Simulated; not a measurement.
# Gaps and forces of random alloy of the diamond Si-C (dilute carbon) line, x = 0.0938 (64 atoms) up the ladder of functionals, part 3 of 3

Wanted: a ladder of functionals for random alloy of the diamond Si-C (dilute carbon) line, x = 0.0938 (64 atoms) at one geometry.

Kohn-Sham DFT, PBE, PAW (set soft_2), plane waves.

The cell: 58 Si and 6 C. The host structure and its lattice constant were typed by rule, without a check against the phase diagram. Sampling is at Γ alone, for a cell whose shortest periodic width is 11 Å.

So far. Step 7 (Functional PBE0): Forces differ from the reference by 79 meV/Å r.m.s., 7.6 % of their size; the pressure by -2.0 GPa and the gap by +1.3 eV. It took 1.7 min and 25 cycles; the reference's time can't be set against it, since the two runs asked for unlike analyses. Step 8 (Functional PBEsol): Forces differ from the reference by 11 meV/Å r.m.s., 1.0 % of their size; the pressure by -2.1 GPa and the gap by -0.100 eV.

**9. Functional B3LYP**

B3LYP mixes in a fifth of exact exchange at all ranges, with LYP correlation.

This step: Kohn-Sham DFT, B3LYP, PAW (set soft_2), plane waves.

The input, input.yaml:

```yaml
crystal:
  lattice:
    - [10.58099, 0.0, 0.0]
    - [0.0, 10.58099, 0.0]
    - [0.0, 0.0, 10.58099]
  atoms:
    [... the 64 atom lines of step 2 ...]
kpoints:
  mp_grid: { grid: [1, 1, 1] }
hamiltonian:
  xc: b3lyp
scf:
  occupations: { method: fixed }
output:
  forces: true
  stress: true
  populations: true
  dos:
    method: { smearing: { sigma: 0.08 } }
    de: 0.1
    projected: { site_lists: { C: [C], Si: [Si] } }
  eigenvalues: true
```

The run is started by

```
$ dft run input.yaml --threads 4 --pin off --max-ram 8192MiB --backend cpu --events-out ev --progress --plain --runs-dir out
```

Numbers of over 12 decimals in the logs are rounded to 6 here.

The log of the run:

```text
[...]
Crystal: 64 atoms, lattice volume = 1184.620 Å³
Basis set: ecut = 420 eV, 23031 PW (Γ), exchange–correlation on 144×144×144 points (8 copies of the dense FFT grid, shifted against one another)
Bands: 192, of which v1, the nominal top of the filled ones, is band 128 counted from 1 (127 counted from 0)
Symmetry: 1 space group operations
[...]
k-points: 1
[...]
SCF iter   1: F=—  HF=-38551.626078 eV  |F-HF|=—  |Δ(HF+E_count)|=         —  Δρ=1.07e-2  dr2=2.00e0  ethr=1.77e-3  ⟨swp⟩=12.0  Hψ=1152  notcnv=0
[...]
SCF iter   8: F=—  HF=-38550.921880 eV  |F-HF|=—  |Δ(HF+E_count)|=   2.96e-5  Δρ=6.44e-5  dr2=4.64e-5  ethr=1.25e-7  ⟨swp⟩=4.0  Hψ=484  notcnv=0
SCF iter   9: F=-38550.921906 eV  HF=-38550.921906 eV  |F-HF|=1.78e-7  |Δ(HF+E_count)|=   2.61e-5  Δρ=2.69e-5  dr2=9.73e-6  ethr=1.81e-8  ⟨swp⟩=4.0  Hψ=494  notcnv=0
SCF 1 stopped early in 9 iterations: F = -38550.921906 eV  dr2 = 9.73e-6
[...]
Frozen-core exchange: fock
SCF iter   1: F=—  HF=-38600.570167 eV  |F-HF|=—  |Δ(HF+E_count)|=         —  Δρ=3.23e-3  dr2=9.06e-2  ethr=3.80e-8  ⟨swp⟩=11.0  Hψ=1525  notcnv=0
[...]
SCF iter   7: F=—  HF=-38600.634559 eV  |F-HF|=—  |Δ(HF+E_count)|=   1.61e-4  Δρ=5.08e-5  dr2=8.91e-5  ethr=3.80e-8  ⟨swp⟩=5.0  Hψ=685  notcnv=0
SCF iter   8: F=-38600.634542 eV  HF=-38600.634548 eV  |F-HF|=6.21e-6  |Δ(HF+E_count)|=   1.11e-5  Δρ=2.23e-5  dr2=3.67e-5  ethr=2.60e-8  ⟨swp⟩=4.0  Hψ=495  notcnv=0
SCF 2 stopped early in 8 iterations: F = -38600.634542 eV  dr2 = 3.67e-5
[...]
hybrid outer 1: dexx = +1.111e-1 eV, tail = 7.96e-5 eV
[...]
Frozen-core exchange: fock
SCF iter   1: F=—  HF=-38600.633955 eV  |F-HF|=—  |Δ(HF+E_count)|=         —  Δρ=3.18e-5  dr2=2.46e-5  ethr=1.55e-7  ⟨swp⟩=4.0  Hψ=450  notcnv=0
[...]
SCF iter   6: F=—  HF=-38600.633962 eV  |F-HF|=—  |Δ(HF+E_count)|=   7.47e-8  Δρ=1.54e-6  dr2=8.16e-8  ethr=1.49e-10  ⟨swp⟩=9.0  Hψ=499  notcnv=0
SCF iter   7: F=-38600.633962 eV  HF=-38600.633962 eV  |F-HF|=3.38e-9  |Δ(HF+E_count)|=   1.18e-8  Δρ=3.64e-7  dr2=5.49e-9  ethr=3.15e-11  ⟨swp⟩=8.0  Hψ=550  notcnv=0
SCF 3 converged in 7 iterations: F = -38600.633962 eV  dr2 = 5.49e-9
[...]
Free energy (F): -38600.633962 eV
Frozen-core exchange: fock
[...]
Internal energy: -38600.633962 eV  (E = F + TS)
E sigma→0 (E₀):  -38600.633962 eV
Fermi energy:    6.129875 eV
[...]
Σ components = -38600.633962   (vs F -38600.633962, Δ=0.00e0)
--- Forces (eV/Å), atoms counted from 1 ---
  atom   1  Si    -0.76340184     0.29336743    -0.11927602
  atom   2  Si     2.13900522    -1.68418467     1.97638563
  atom   3  Si    -0.57664263     0.38631941    -0.45262017
  atom   4  Si    -0.10577769    -0.26123606     0.91932136
[...]
atom  64  Si     0.05615095    -0.01311928     0.11785408
  max |Σ_I F_I| component: 2.90e-5 eV/Å
--- Stress (GPa, compression-positive) ---
        4.245730      -0.155173       0.360074
       -0.155173       4.405086      -0.206489
        0.360075      -0.206489       4.314275
  P = ⅓ Tr σ = 4.3217 GPa (43.217 kbar)
--- Band table (eV) ---
[...]
--- Löwdin populations: 64 sites ---
  site symbol       q [e]
     0     Si      3.9654
     1     Si      3.7694
     2     Si      3.9582
[...]
63     Si      3.9631
  spilling = 0.010987 (of n_electrons = 256.000000)
```

It took 97 s on 4 threads of AMD EPYC 7B13 (Zen 3), shared host; peak memory 2.3 GiB.

Forces differ from the reference by 45 meV/Å r.m.s., 4.4 % of their size; the pressure by +0.62 GPa and the gap by +1.3 eV. It took 97 s and 24 cycles; the reference's time can't be set against it, since the two runs asked for unlike analyses.

**10. Another try, on a changed input**

A doubtful change is made on purpose, to see how the program answers.

This step: Kohn-Sham DFT, PBE, PAW (set soft_2), plane waves.

input.yaml, the sections that differ from step 9:

```yaml
hamiltonian:
  XC: pbe
scf:
  occupations: { method: fixed }
  max_iter: 80
output:
  forces: true
# crystal, kpoints: as in step 9
```

The log of the run:

```text
Error: YAML parse error: error: line 74 column 3: unknown field `XC`, expected one of xc, dispersion, noncollinear_xc, pseudopotentials, hubbard, deformation_potential_offset, integrals
  --> <input>:74:3
   |
72 |   mp_grid: { grid: [1, 1, 1] }
73 | hamiltonian:
74 |   XC: pbe
   |   ^ unknown field `XC`, expected one of xc, dispersion, noncollinear_xc, pseudopotentials, hubbard, deformation_potential_offset, integrals
75 | scf:
76 |   occupations: { method: fixed }
   |
```

It took 0.04 s on 4 threads; peak memory 0.028 GiB.

The run ended with an error.

The program's message: “Error: YAML parse error: error: line 74 column 3: unknown field `XC`, expected one of xc, dispersion, noncollinear_xc, pseudopotentials, hubbard, deformation_potential_offset, integrals”

The fault in the input: a misspelt key (hamiltonian.XC = "pbe" and hamiltonian.xc removed). The fix is to spell the key as the program knows it.

**11. Another setting: scf.n_extra_bands = 8 and scf.occupations.method = "tetrahedron"**

Changed here: scf.n_extra_bands = 8 and scf.occupations.method = "tetrahedron".

input.yaml, the sections that differ from step 10:

```yaml
hamiltonian:
  xc: pbe
scf:
  occupations: { method: tetrahedron }
  n_extra_bands: 8
output:
  forces: true
  stress: true
  populations: true
  dos:
    method: { smearing: { sigma: 0.1 } }
    de: 0.1
    projected: { site_lists: { C: [C], Si: [Si] } }
  eigenvalues: true
# crystal, kpoints: as in step 10
```

The log of the run:

```text
Warning: scf.occupations.method: one k-point leaves the tetrahedra no width, so the bands are filled by fermi_dirac at 0.0002 eV. In a gap the Fermi level, from which typed energy windows count, stands in the middle, and a product that sums over its own mesh keeps the tetrahedra and counts from the valence top. [...]
[...]
Crystal: 64 atoms, lattice volume = 1184.620 Å³
Basis set: ecut = 420 eV, 23031 PW (Γ), exchange–correlation on 144×144×144 points (8 copies of the dense FFT grid, shifted against one another)
Bands: 136, of which v1, the nominal top of the filled ones, is band 128 counted from 1 (127 counted from 0)
Symmetry: 1 space group operations
[...]
k-points: 1
[...]
SCF iter   1: F=—  HF=-38354.938790 eV  |F-HF|=—  |Δ(HF+E_count)|=         —  Δρ=3.53e-3  dr2=2.50e-1  ethr=1.77e-3  ⟨swp⟩=7.0  Hψ=685  notcnv=0
[...]
SCF iter   9: F=—  HF=-38354.883402 eV  |F-HF|=—  |Δ(HF+E_count)|=   3.12e-7  Δρ=3.80e-6  dr2=2.97e-7  ethr=3.91e-11  ⟨swp⟩=11.0  Hψ=637  notcnv=0
SCF iter  10: F=-38354.883402 eV  HF=-38354.883402 eV  |F-HF|=4.05e-9  |Δ(HF+E_count)|=   1.44e-8  Δρ=5.78e-7  dr2=7.20e-9  ethr=3.91e-11  ⟨swp⟩=3.0  Hψ=534  notcnv=0
SCF 1 converged in 10 iterations: F = -38354.883402 eV  dr2 = 7.20e-9
[...]
SCF converged after 10 iterations
Free energy (F): -38354.883402 eV
[...]
Internal energy: -38354.883402 eV  (E = F + TS)
E sigma→0 (E₀):  -38354.883402 eV
Fermi energy:    6.715730 eV
[...]
Σ components = -38354.883402   (vs F -38354.883402, Δ=0.00e0)
--- Forces (eV/Å), atoms counted from 1 ---
  atom   1  Si    -0.74372764     0.23432807    -0.11715584
  atom   2  Si     2.05076002    -1.61664780     1.87245767
  atom   3  Si    -0.55278765     0.37036266    -0.43102931
  atom   4  Si    -0.12852610    -0.23420514     0.85088084
[...]
atom  64  Si     0.02714643     0.00154699     0.10273932
  max |Σ_I F_I| component: 1.74e-6 eV/Å
--- Stress (GPa, compression-positive) ---
        3.632239      -0.108982       0.321900
       -0.108982       3.787346      -0.178253
        0.321900      -0.178253       3.698767
  P = ⅓ Tr σ = 3.7061 GPa (37.061 kbar)
--- Band table (eV) ---
[...]
--- Löwdin populations: 64 sites ---
  site symbol       q [e]
     0     Si      3.9720
     1     Si      3.7898
     2     Si      3.9662
[...]
63     Si      3.9674
  spilling = 0.009645 (of n_electrons = 256.000000)
```

Wall time 7.2 s (4 threads); peak memory 1 GiB; 25 s of CPU time.

Notices of the run: tetrahedra set aside.

The program set the tetrahedra aside and kept another filling, so they aren't tested. Forces differ from the reference by 0.006 meV/Å r.m.s., 6.0e-4 % of their size.

**12. Cost against change**

Differences are against the plane-wave reference (Kohn-Sham DFT, PBE, PAW (set soft_2), plane waves), whose r.m.s. force component is 1.03 eV/Å. Energies are set beside the reference only for runs with its functional, potentials and electron count. Times are for 4 threads of AMD EPYC 7B13 (Zen 3), shared host. The reference's time includes grids, which some other runs skip.

| run | Δ force, r.m.s. (meV/Å) | share of r.m.s. force (%) | Δ energy (meV/atom) | Δ pressure (GPa) | Δ gap (eV) | cycles | time | host memory (GiB) |
| --- | --- | --- | --- | --- | --- | --- | --- | --- |
| reference | - | - | - | - | - | 9 | 7.4 s | 1.1 |
| functional HSE06 | 74.4 | 7.20 | - | -1.84 | 0.607 | 25 | 95 s | 2.4 |
| functional r2SCAN (500 eV) | 28.5 | 2.76 | - | -1.35 | 0.152 | 9 | 21 s | 2.9 |
| functional LDA | 23.0 | 2.23 | - | -4.01 | -0.0769 | 9 | 6.4 s | 0.99 |
| functional HSE06, support functions | 74.4 | 7.20 | - | -1.84 | 0.607 | 13 | 7.1 min | 6.7 |
| functional PBE0 | 78.9 | 7.64 | - | -2.02 | 1.30 | 25 | 1.7 min | 2.4 |
| functional PBEsol | 10.8 | 1.04 | - | -2.08 | -0.0995 | 9 | 7 s | 1.1 |
| functional B3LYP | 45.1 | 4.37 | - | 0.616 | 1.27 | 24 | 97 s | 2.3 |
| scf.n_extra_bands = 8 and scf.occupations.method = "tetrahedron" | 0.006 | 6.0e-4 | 0 | 0 | 0 | 10 | 7.2 s | 1.0 |

**13. The reference in detail**

The comparisons rest on this run, so its electronic structure is set out here.

Length of the force by element:

| element | coordination | atoms | mean length of the force (eV/Å) | spread | least | most |
| --- | --- | --- | --- | --- | --- | --- |
| C | all | 6 | 0.254 | 0.100 | 0.175 | 0.469 |
| Si | all | 58 | 1.40 | 1.25 | 0.106 | 4.31 |

Löwdin charges by element (they lack the spilled electrons, 0.039 e an atom on average):

| element | coordination | atoms | mean charge (e) | spread | least | most |
| --- | --- | --- | --- | --- | --- | --- |
| C | all | 6 | -0.587 | 0.0677 | -0.639 | -0.491 |
| Si | all | 58 | 0.103 | 0.118 | 0.0055 | 0.424 |

States in the cell by windows of 1 eV, zero at the Fermi level; the larger projections on atomic orbitals stand beside the total:

| from (eV) | to (eV) | total | Si p | Si s | C p |
| --- | --- | --- | --- | --- | --- |
| -13 | -12 | 2.0 | 0.0 | 1.9 | 0.0 |
| -12 | -11 | 12.0 | 3.3 | 7.7 | 0.1 |
| -11 | -10 | 27.9 | 8.0 | 16.5 | 0.3 |
| -10 | -9 | 4.1 | 0.8 | 3.0 | 0.1 |
| -9 | -8 | 16.4 | 6.1 | 7.4 | 0.1 |
| -8 | -7 | 27.6 | 12.9 | 13.5 | 0.7 |
| -7 | -6 | 2.7 | 1.4 | 0.9 | 0.1 |
| -6 | -5 | 21.3 | 11.5 | 8.4 | 0.7 |
| -5 | -4 | 25.5 | 23.6 | 1.0 | 0.5 |
| -4 | -3 | 36.1 | 26.2 | 5.5 | 3.6 |
| -3 | -2 | 17.9 | 15.3 | 0.1 | 2.4 |
| -2 | -1 | 56.6 | 46.4 | 0.1 | 9.3 |
| -1 | 0 | 5.0 | 3.8 | 0.0 | 1.0 |
| 0 | 1 | 18.6 | 9.8 | 4.5 | 0.7 |
| 1 | 2 | 14.3 | 7.1 | 5.1 | 0.5 |
| 2 | 3 | 30.9 | 18.2 | 5.3 | 2.3 |
| 3 | 4 | 34.5 | 16.1 | 4.2 | 3.4 |

The curve was stored every 0.100 eV, coarse against its broadening of 0.08 eV, so these counts are rough.

With fixed occupations the program's Fermi level is the highest filled level.

The levels nearest the highest filled one (over half full), pooled over k-points and spins:

| level less the highest filled one (eV) | occupation |
| --- | --- |
| -1.18 | 2 |
| -1.16 | 2 |
| -1.12 | 2 |
| -0.0776 | 2 |
| -0.0718 | 2 |
| 0 | 2 |
| 0.357 | 0 |
| 0.432 | 0 |
| 0.473 | 0 |
| 0.603 | 0 |
| 0.752 | 0 |
| 0.771 | 0 |

Electrostatic potential energy in the ac plane at fractional y = 0.000, with atoms of Si and C within 0.2 Å of it. With pseudopotentials it is smooth inside the atoms' cores, unlike the true potential.

Ten even steps from '0' (-52 eV) to '9' (10 eV), each cell a mean:
```
026899999999841026899999999851
568999999999976568999999999986
999999999999999899999999999999
999999999999999999999888899999
999999745899999999997423689999
999998200699999999986100389999
999998412799999999986201489999
999999988999999999998756899999
999999999999999999999999999999
889999999999988789999999999988
247999999999863247999999999863
015899999999830016899999999840
026899999999841026999999999851
568999999999986578999999999986
999999999999999999999999999999
999999999999999999999888899999
999999745899999999998533689999
999998300699999999986100389999
999998412799999999986200489999
999999988999999999998655789999
999999999999999999999989999999
889999999999988889999999999988
247999999999863348999999999874
015899999999830016899999999840
```
Columns run along a (10.6 Å; values clipped at the 3rd and 97th percentile), rows up along c (10.6 Å). Atoms in or near the plane, at fractional coordinates: Si at (0.00, 0.00), C at (0.25, 0.25), Si at (0.00, 0.50), C at (0.25, 0.75), Si at (0.50, 0.00), Si at (0.75, 0.25), Si at (0.50, 0.50), Si at (0.75, 0.75).

Valence density in the ac plane at fractional y = 0.000, with atoms of Si and C within 0.2 Å of it. It is the smooth field of the valence electrons, not physical close to the nuclei.

Ten steps, logarithmic in the rise over the least value, from '_' (0.0 e/Å³) to '@' (1.5 e/Å³), each cell a mean:
```
++**##**==--..__..::--++****++++**##**==--......::--++******
**##****==--::::::--==++********##**++++==--::----==++******
++++++++==============++++++****++++++++++++++==++++++++++++
========++++********++==============++++************++======
..::::--++##%%@@@@##**==--::::::::--==**####****##**++==--::
____..--++##@@@@@@%%**==--..____..--==******--++****++--::__
____..--++##%%@@@@%%**==--::......--==**##**++******++--::..
::::::--==++######**++==------::--==++****##********++==--::
==============++++++====++++====++++++++++**++++++++++++++==
**++++====--::::::--==++************++++============++******
******++==::..__..::==++**##******##**++--::::::::==++**##**
--++**++==::______::--++****++==******==--..__..::--++****++
++******==::..____::--++******++******==--......::--++******
**##****==--::::::--==++************++==----::::--==++******
++++++++==============++++++++++++++++++++========++++++++++
--======++++********++======----====++++**********++++======
..::::==++##%%@@@@##**==--::....::--==****##****##**++==--::
__..::--++##@@@@@@%%**==--..____..::==******==++****++--::..
__..::--++##@@@@@@%%**==--..____..--==**##**++++****++==::..
::----==++**######**++==----::::----++****##**####**++==----
==========++++++++++==============++++++++********++++++++==
******++====--------==++++**********++++============++++****
********==--::....::--++**##**********==--::::::--==++**##**
--++****==--..____::--++****++==******==--..__..::--++****++
```
Columns run along a (10.6 Å), rows up along c (10.6 Å). Atoms in or near the plane, at fractional coordinates: Si at (0.00, 0.00), C at (0.25, 0.25), Si at (0.00, 0.50), C at (0.25, 0.75), Si at (0.50, 0.00), Si at (0.75, 0.25), Si at (0.50, 0.50), Si at (0.75, 0.75).

Mean Löwdin charges: C -0.59, Si +0.10 e (they miss 0.96 % of the electrons, so they add up to more than the cell's charge). Within 0.4 eV of the Fermi level the largest share is Si p (74 % of the projected weight).

**14. Structure statistics**

These statistics describe the geometry on which the runs were made.

Density 2.38 g/cm³, 18.51 Å³ an atom.

Pair distribution functions g(r), in bins of 0.2 Å:

| r (Å) | total | Si-Si | Si-C | C-C |
| --- | --- | --- | --- | --- |
| 2.10 | 0.05 | 0.06 | 0.00 | 0.00 |
| 2.30 | 5.56 | 5.54 | 5.66 | 5.05 |
| 2.50 | 0.00 | 0.00 | 0.00 | 0.00 |
| 2.70 | 0.00 | 0.00 | 0.00 | 0.00 |
| 2.90 | 0.00 | 0.00 | 0.00 | 0.00 |
| 3.10 | 0.00 | 0.00 | 0.00 | 0.00 |
| 3.30 | 0.00 | 0.00 | 0.00 | 0.00 |
| 3.50 | 0.00 | 0.00 | 0.00 | 0.00 |
| 3.70 | 6.26 | 6.26 | 6.10 | 7.45 |
| 3.90 | 0.08 | 0.08 | 0.09 | 0.00 |
| 4.10 | 0.00 | 0.00 | 0.00 | 0.00 |
| 4.30 | 3.21 | 3.25 | 3.12 | 1.37 |
| 4.50 | 1.39 | 1.31 | 1.79 | 0.00 |
| 4.70 | 0.00 | 0.00 | 0.00 | 0.00 |
| 4.90 | 0.00 | 0.00 | 0.00 | 0.00 |
| 5.10 | 0.00 | 0.00 | 0.00 | 0.00 |
| 5.30 | 1.58 | 1.60 | 1.36 | 3.73 |
| 5.50 | 0.00 | 0.00 | 0.00 | 0.00 |
| 5.70 | 2.45 | 2.48 | 2.37 | 0.79 |
| 5.90 | 0.21 | 0.17 | 0.40 | 0.77 |
| 6.10 | 0.00 | 0.00 | 0.00 | 0.00 |
| 6.30 | 0.00 | 0.00 | 0.00 | 0.00 |
| 6.50 | 4.21 | 4.22 | 4.13 | 4.95 |
| 6.70 | 0.00 | 0.00 | 0.00 | 0.00 |
| 6.90 | 2.50 | 2.48 | 2.64 | 1.11 |
| 7.10 | 0.00 | 0.00 | 0.00 | 0.00 |
| 7.30 | 0.00 | 0.01 | 0.00 | 0.00 |
| 7.50 | 1.58 | 1.56 | 1.74 | 0.00 |

Local excerpt of 10 atoms (numbers count through the whole input) about Si24, which bears the longest force; x, y, z are measured from there.

| atom | x | y | z | distance (Å) | Löwdin charge (e) | Fx | Fy | Fz (eV/Å) |
| --- | --- | --- | --- | --- | --- | --- | --- | --- |
| Si24 | 0.00 | 0.00 | 0.00 | 0.00 | 0.39 | 0.89 | 0.96 | 4.11 |
| Si23 | -1.27 | -1.26 | -1.27 | 2.20 | 0.02 | -0.70 | -0.79 | -0.80 |
| C5 | -1.30 | 1.34 | 1.36 | 2.31 | -0.64 | 0.20 | -0.05 | -0.07 |
| Si33 | 1.34 | 1.35 | -1.32 | 2.32 | 0.01 | -0.16 | -0.15 | 0.58 |
| C51 | 1.34 | -1.34 | 1.35 | 2.33 | -0.64 | -0.05 | 0.16 | -0.06 |
| Si30 | 0.04 | -2.61 | -2.61 | 3.70 | 0.04 | -0.27 | 0.00 | -0.01 |
| Si28 | -2.62 | 0.03 | -2.63 | 3.71 | 0.25 | 2.06 | 1.57 | -1.84 |
| Si22 | 0.02 | -2.61 | 2.65 | 3.72 | 0.41 | 3.97 | -0.12 | -0.12 |
| Si18 | -2.62 | -2.64 | 0.00 | 3.72 | 0.03 | -0.02 | 0.79 | 0.08 |
| Si20 | -2.60 | 0.03 | 2.67 | 3.73 | 0.23 | 1.78 | 1.64 | -1.96 |

**15. Results**

| Item | Value |
| --- | --- |
| free energy per atom | -599.2951 eV/atom |
| density | 2.384 g/cm³ |
| pressure | 3.706 GPa |
| r.m.s. force component | 1.033 eV/Å |
| gap (highest filled to lowest empty level) | 0.3569 eV |
| wall time of the 9 DFT runs | 13 min |

**Reading.** In order of size, the gap is 0.257 eV (PBEsol), 0.28 eV (LDA), 0.357 eV (PBE), 0.509 eV (r2SCAN), 0.964 eV (HSE06), 1.63 eV (B3LYP) and 1.65 eV (PBE0). Among the changes of functional, dispersion, potentials or spin set against this reference that can be judged, functional PBE0 moves the forces most, by 79 meV/Å r.m.s. (7.6 %). Left aside here: functional HSE06, support functions (74 meV/Å). The gap changes by +0.61 eV with HSE06.

The highest filled and lowest empty levels differ by 0.357 eV at Γ alone; the mesh holds the band edges only if they fold onto it, so the gap at this level can be narrower or closed, while semilocal functionals tend to narrow gaps against experiment.

**Limits.** The geometry was built by rule, was displaced at random and isn't relaxed at this level: its force components are 1.0 eV/Å r.m.s. The pressure of 3.7 GPa belongs to a cell and atoms that aren't relaxed at this level.

[Logs are printed without paths, hosts, clocks, repeated set-up lines and the standing remarks that a program may print on its own settings, such as how far it seeks lower states.]

[Hosts, paths, dates, database ids (printed as entryN), source tags and the programs' standing remarks are cut or masked in the printed files.]
